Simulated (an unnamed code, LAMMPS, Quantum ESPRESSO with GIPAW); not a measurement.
# 29Si and 27Al NMR of a model of lanthanum aluminosilicate glass, part 3 of 3

LAMMPS, the unnamed code and Quantum ESPRESSO with GIPAW; PBE.

So far. Step 1 (Melt and quench): After the quench: divalent ions replaced, three for two, by La3. Step 3 (Electric field gradients): The largest coupling is 107.2 MHz, on La9 (La[7]).

## 5. Shieldings

Level of this step: DFT, PBE, plane-wave PAW (pslibrary 1.0.0 recipes), scalar-relativistic, GIPAW shieldings (Quantum ESPRESSO with GIPAW).

Linear response to a magnetic field of long wavelength gives the induced current, and from it the shielding tensor of every atom at once.

The input, nmr.in:

```
&inputgipaw
  job = 'nmr'
  prefix = 'x'
  tmp_dir = './tmp/'
  restart_mode = 'from_scratch'
  verbosity = 'low'
  q_gipaw = 0.01
  spline_ps = .true.
  conv_threshold = 1.0d-12
  use_nmr_macroscopic_shape = .false.
  pawproj(1) = .true.
  pawproj(2) = .true.
  pawproj(3) = .true.
  pawproj(4) = .true.
  pawproj(5) = .true.
/
```

Run with:

```console
mpirun -np 8 gipaw.x -in nmr.in > nmr.out
```

Output:

```text
[banner, memory and clock lines left out]
[a note of our patched build left out]

     Parallelizing q-star over 1 images

     IMPORTANT: XC functional enforced from input :
     Exchange-correlation= PBE
                           (   1   4   3   4   0   0   0)
     Any further DFT definition will be discarded
     Please, verify this is what you really want

     Check: negative core charge=   -0.000001
[...]
projs nearly linearly dependent: l=0  n1,n2= 1, 2  s=  0.99388550
[...]
projs nearly linearly dependent: l=0  n1,n2= 1, 2  s=  0.99170024
[...]
alpha_pv=     75.1106 eV

     spline_ps is .false., expect some extrapolation errors

     q-space interpolation up to    90.00 Rydberg

     GIPAW job: nmr
     NMR macroscopic correction: no
[...]
Computing the magnetic susceptibility     isolve=0    ethr=  0.1000E-11
     Starting from scratch
     k-point #    1 of     1      pool #  1
     c_bands:  8 eigenvalues not converged
     c_bands:  7 eigenvalues not converged
     c_bands:  7 eigenvalues not converged
     c_bands:  8 eigenvalues not converged
     c_bands:  7 eigenvalues not converged
     c_bands:  8 eigenvalues not converged
     c_bands:  7 eigenvalues not converged

     End of magnetic susceptibility calculation

     f-sum rule (1st term):
          -200.6146          0.3124          0.2479
             0.3170       -200.8833          0.2021
             0.2531          0.2074       -200.6714

     f-sum rule (2nd term):
            -3.3895          0.0041          0.0107
             0.0034         -3.3688         -0.0056
             0.0114         -0.0058         -3.3764

     f-sum rule (should be  -203.9352):
          -204.0041          0.3165          0.2586
             0.3204       -204.2520          0.1965
             0.2645          0.2016       -204.0479

[... susceptibilities left out ...]
     Contributions to the NMR chemical shifts: -------------------------------

     Macroscopic shape contribution in ppm:                    0.00
             0.0000          0.0000          0.0000
             0.0000          0.0000          0.0000
             0.0000          0.0000          0.0000

     Core contribution in ppm:

     Atom  1  Si  pos: (  0.665806  0.506035  0.851999)  core sigma:         837.79
     Atom  2  Si  pos: (  0.306119  0.931017  0.407725)  core sigma:         837.79
     Atom  3  Si  pos: (  0.151104  0.623936  0.603212)  core sigma:         837.79
     Atom  4  Si  pos: (  0.621090  0.923431  0.727491)  core sigma:         837.79
     Atom  5  Si  pos: (  0.976490  0.488211  0.285182)  core sigma:         837.79
     Atom  6  La  pos: (  0.903598  0.192232  0.643470)  core sigma:        6275.62
     Atom  7  La  pos: (  0.762466  0.214162  1.148720)  core sigma:        6275.62
     Atom  8  La  pos: (  0.926516  0.882211  0.986689)  core sigma:        6275.62
     Atom  9  La  pos: (  0.534192  0.548409  0.239661)  core sigma:        6275.62
     Atom 10  Al  pos: (  0.312949  0.157498  0.199184)  core sigma:         766.76
     Atom 11  Al  pos: (  0.388779  0.294663  0.591807)  core sigma:         766.76
     Atom 12  Ca  pos: (  0.356129  1.142527  1.062830)  core sigma:        1265.05
     Atom 13  O   pos: (  0.864561  0.412603  0.906291)  core sigma:         271.07
     Atom 14  O   pos: (  0.129298  0.657901  0.817802)  core sigma:         271.07
     Atom 15  O   pos: (  0.227313  1.135459  0.355027)  core sigma:         271.07
     Atom 16  O   pos: (  0.565411  0.532871  1.049246)  core sigma:         271.07
     Atom 17  O   pos: (  0.472499  0.946608  0.560630)  core sigma:         271.07
[...]
Atom 32  O   pos: (  0.807358  1.046438  0.700910)  core sigma:         271.07

     Bare contribution in ppm:

     Atom  1  Si  pos: (  0.665806  0.506035  0.851999)  bare sigma:         -26.10
[...]
Atom  8  La  pos: (  0.926516  0.882211  0.986689)  Total sigma:        3805.88
[...]
La      8    anisotropy:   -831.54    eta:    0.4995
[...]
Atom  9  La  pos: (  0.534192  0.548409  0.239661)  Total sigma:        3968.96
[...]
La      9    anisotropy:   -561.25    eta:    0.8978
[...]
Atom 10  Al  pos: (  0.312949  0.157498  0.199184)  Total sigma:         484.62
[...]
Al     10    anisotropy:     25.63    eta:    0.5501
[...]
Atom 11  Al  pos: (  0.388779  0.294663  0.591807)  Total sigma:         489.04
[...]
Al     11    anisotropy:     57.60    eta:    0.6306
[...]
Atom 12  Ca  pos: (  0.356129  1.142527  1.062830)  Total sigma:        1041.63
[...]
Ca     12    anisotropy:    -60.17    eta:    0.3467
[...]
Atom 13  O   pos: (  0.864561  0.412603  0.906291)  Total sigma:         -63.60
[...]
O      13    anisotropy:   -239.02    eta:    0.8501
[...]
Atom 14  O   pos: (  0.129298  0.657901  0.817802)  Total sigma:          -7.01
[...]
O      14    anisotropy:    377.11    eta:    0.1297
[...]
Atom 15  O   pos: (  0.227313  1.135459  0.355027)  Total sigma:         183.14
[...]
O      15    anisotropy:     55.40    eta:    0.8783
[...]
Atom 16  O   pos: (  0.565411  0.532871  1.049246)  Total sigma:         -34.56
[...]
O      16    anisotropy:    311.41    eta:    0.1163
[...]
Atom 17  O   pos: (  0.472499  0.946608  0.560630)  Total sigma:         191.37
[...]
O      17    anisotropy:     80.33    eta:    0.1036
[...]
Atom 18  O   pos: (  0.560892  0.956989  0.938782)  Total sigma:          53.14
[...]
O      18    anisotropy:    181.57    eta:    0.6032
[...]
Atom 19  O   pos: (  0.171245  0.364575  0.184347)  Total sigma:         171.60
[...]
O      19    anisotropy:    -54.55    eta:    0.4712
[...]
Atom 20  O   pos: (  0.855095  0.649840  0.187886)  Total sigma:         -25.30
[...]
O      20    anisotropy:    239.89    eta:    0.9651
[...]
Atom 21  O   pos: (  0.464980  0.235812  0.369096)  Total sigma:          96.62
[...]
O      21    anisotropy:    127.43    eta:    0.3463
[...]
Atom 22  O   pos: (  0.378302  0.823942  0.225828)  Total sigma:          -7.09
[...]
O      22    anisotropy:    300.98    eta:    0.2070
[...]
Atom 23  O   pos: (  0.130090  0.820328  0.492371)  Total sigma:         178.13
[...]
O      23    anisotropy:     65.42    eta:    0.3538
[...]
Atom 24  O   pos: (  1.001835  0.547806  0.504787)  Total sigma:         162.73
[...]
O      24    anisotropy:     17.39    eta:    0.8757
[...]
Atom 25  O   pos: (  0.689515  0.699266  0.734330)  Total sigma:         154.91
[...]
O      25    anisotropy:     40.63    eta:    0.7951
[...]
Atom 26  O   pos: (  1.010295  1.181269  1.042742)  Total sigma:        -393.95
[...]
O      26    anisotropy:    298.38    eta:    0.8464
[...]
Atom 27  O   pos: (  0.348734  0.534833  0.544311)  Total sigma:         121.65
[...]
O      27    anisotropy:     96.14    eta:    0.9175
[...]
Atom 28  O   pos: (  0.841481  0.309203  0.303607)  Total sigma:         -26.25
[...]
O      28    anisotropy:    196.02    eta:    0.9189
[...]
Atom 29  O   pos: (  0.589702  0.333297  0.724495)  Total sigma:         119.64
[...]
O      29    anisotropy:   -102.88    eta:    0.2726
[...]
Atom 30  O   pos: (  0.295083  1.312421  0.797974)  Total sigma:         -70.21
[...]
O      30    anisotropy:    299.12    eta:    0.2317
[...]
Atom 31  O   pos: (  0.453305  0.170198  1.127503)  Total sigma:        -117.45
[...]
O      31    anisotropy:    399.61    eta:    0.2793
[...]
Atom 32  O   pos: (  0.807358  1.046438  0.700910)  Total sigma:         -15.52
[...]
O      32    anisotropy:    116.82    eta:    0.5852
[...]
```

This build of gipaw.x prints that it isn't audited and that its numbers are no references by themselves.

The log counts up to 8 levels as not converged. The run carries empty bands, which converge last and don't enter the response; which levels are meant isn't printed.

The f-sum rule, a check on cutoff and mesh, is missed by at most 0.32 electrons on its diagonal, or 0.010 an atom. Its off-diagonal terms don't vanish on a single k-point.

A miss over 0.008 electrons an atom is taken as too large, so these shieldings are not used. Thin k sampling, cutoff and PAW data all enter the sum rule, and none was varied here.

## 6. Sites, surroundings and quadrupolar couplings

The field gradients don't hang on that run, so they can still be read by class. Neighbours count within bond cut-offs, each next neighbour once. C_Q is for 27Al, 17O, 43Ca and 139La.

| atom | surroundings | further | mean bond (Å) | bridge angle (°) | C_Q (MHz) | η_Q |
| --- | --- | --- | --- | --- | --- | --- |
| Si1 | Q2 | next 1 Al, 1 Si | 1.650 | 139 | - | - |
| Si2 | Q3 | next 1 Al, 2 Si | 1.641 | 137 | - | - |
| Si3 | Q3 | next 1 Al, 2 Si | 1.640 | 123 | - | - |
| Si4 | Q2 | next 2 Si | 1.653 | 156 | - | - |
| Si5 | Q2 | next 1 Al, 1 Si | 1.648 | 129 | - | - |
| La6 | La[7] | - | 2.566 | - | 66.3 | 0.84 |
| La7 | La[6] | - | 2.576 | - | 89.6 | 0.45 |
| La8 | La[6] | - | 2.511 | - | 98.6 | 0.63 |
| La9 | La[7] | - | 2.582 | - | 107.2 | 0.60 |
| Al10 | Al[4] | next 1 Al, 2 Si | 1.787 | 123 | 11.33 | 0.40 |
| Al11 | Al[4] | next 1 Al, 2 Si | 1.776 | 125 | -9.45 | 0.92 |
| Ca12 | Ca[5] | - | 2.343 | - | 2.37 | 0.39 |
| O13 | non-bridging Si-O | near 2 La | 1.651 | - | -2.39 | 0.22 |
| O14 | non-bridging Si-O | near 1 La | 1.593 | - | -3.23 | 0.26 |
| O15 | bridging Al-O-Si | near 1 La | 1.718 | 118 | -3.20 | 0.64 |
| O16 | non-bridging Si-O | near 2 La | 1.627 | - | -3.22 | 0.33 |
| O17 | bridging Si-O-Si | - | 1.646 | 169 | -6.73 | 0.03 |
| O18 | non-bridging Si-O | near 1 Ca, 1 La | 1.622 | - | -3.04 | 0.90 |
| O19 | bridging Al-O-Si | near 1 La | 1.739 | 129 | -4.40 | 0.45 |
| O20 | non-bridging Si-O | near 2 La | 1.637 | - | -2.95 | 0.38 |
| O21 | bridging Al-O-Al | near 1 La | 1.765 | 122 | 2.18 | 0.79 |
| O22 | non-bridging Si-O | near 1 Ca, 1 La | 1.628 | - | -2.99 | 0.33 |
| O23 | bridging Si-O-Si | - | 1.645 | 123 | -4.82 | 0.59 |
| O24 | bridging Si-O-Si | near 1 La | 1.674 | 128 | -4.92 | 0.71 |
| O25 | bridging Si-O-Si | near 1 La | 1.685 | 143 | -5.95 | 0.22 |
| O26 | free O | near 1 Ca, 3 La | 2.430 | - | -0.91 | 0.96 |
| O27 | bridging Al-O-Si | near 1 La | 1.725 | 118 | 3.44 | 0.74 |
| O28 | non-bridging Si-O | near 3 La | 1.642 | - | -2.25 | 0.39 |
| O29 | bridging Al-O-Si | near 1 La | 1.721 | 134 | -3.78 | 0.41 |
| O30 | non-bridging Al-O | near 1 Ca, 1 La | 1.743 | - | -1.79 | 0.20 |
| O31 | non-bridging Al-O | near 1 Ca, 1 La | 1.765 | - | -2.18 | 0.36 |
| O32 | non-bridging Si-O | near 2 La | 1.640 | - | -3.62 | 0.63 |

## 7. Outcome

* non-bridging anions per network cation: 1.43
* 27Al, Al with 4 neighbours: 2 atoms, mean P_Q 11.16 MHz
* 17O, free O: 1 atom, mean P_Q 1.05 MHz
* 17O, non-bridging Al-O: 2 atoms, mean P_Q 2.02 MHz
* 17O, non-bridging Si-O: 8 atoms, mean P_Q 3.08 MHz
* 17O, bridging Al-O-Al: 1 atom, mean P_Q 2.39 MHz
* 17O, bridging Al-O-Si: 4 atoms, mean P_Q 3.89 MHz
* 17O, bridging Si-O-Si: 4 atoms, mean P_Q 5.79 MHz
* 43Ca, Ca with 5 neighbours: 1 atom, mean P_Q 2.43 MHz
* 139La, La with 6 neighbours: 2 atoms, mean P_Q 98.81 MHz
* 139La, La with 7 neighbours: 2 atoms, mean P_Q 93.60 MHz

**Reading.** The shieldings were not obtained, since the f-sum rule is missed by 0.32 electrons; the structure and its quadrupolar couplings stand. Non-bridging oxygens have smaller couplings than bridging ones (mean P_Q 2.9 against 4.6 MHz), as their bonds to the modifiers are more ionic. Al-O-Si bridges have a mean P_Q of 3.9 MHz and Si-O-Si bridges 5.8 MHz, the drop that parts them in ¹⁷O MQMAS. The cell grew by 3.9 % in volume. The shares of structural units belong to this one small cell, cooled at 20 K/ps, and are not those of a real glass; strain and the lack of motion tend to raise C_Q of tetrahedral and modifier sites. The swapped cations sit on sites inherited from the quenched model, so the network has not adjusted to them beyond a local relaxation. Non-bridging oxygen on aluminium is rare in real glasses unless modifiers are in large excess, and a fast quench makes more of it. In tests on four oxide crystals this set-up gave field gradients 4 to 9 % above those of a second PAW code at oxygen, and 6 % below at Al in corundum.

[Banner, clock, file and message-heading lines were taken out of the pw.x and gipaw.x logs.]

[Logs are printed without paths, hosts, clocks, repeated set-up lines and the standing remarks that a program may print on its own settings, such as how far it seeks lower states.]

[Hosts, paths, dates, database ids (printed as entryN), source tags and the programs' standing remarks are cut or masked in the printed files.]

[Where a shifted k mesh is named, it is that of the shielding runs; field gradients and relaxations by the unnamed code can have run on the unshifted mesh.]

[This study's Quantum ESPRESSO runs used a patched development version (8.0dev).]
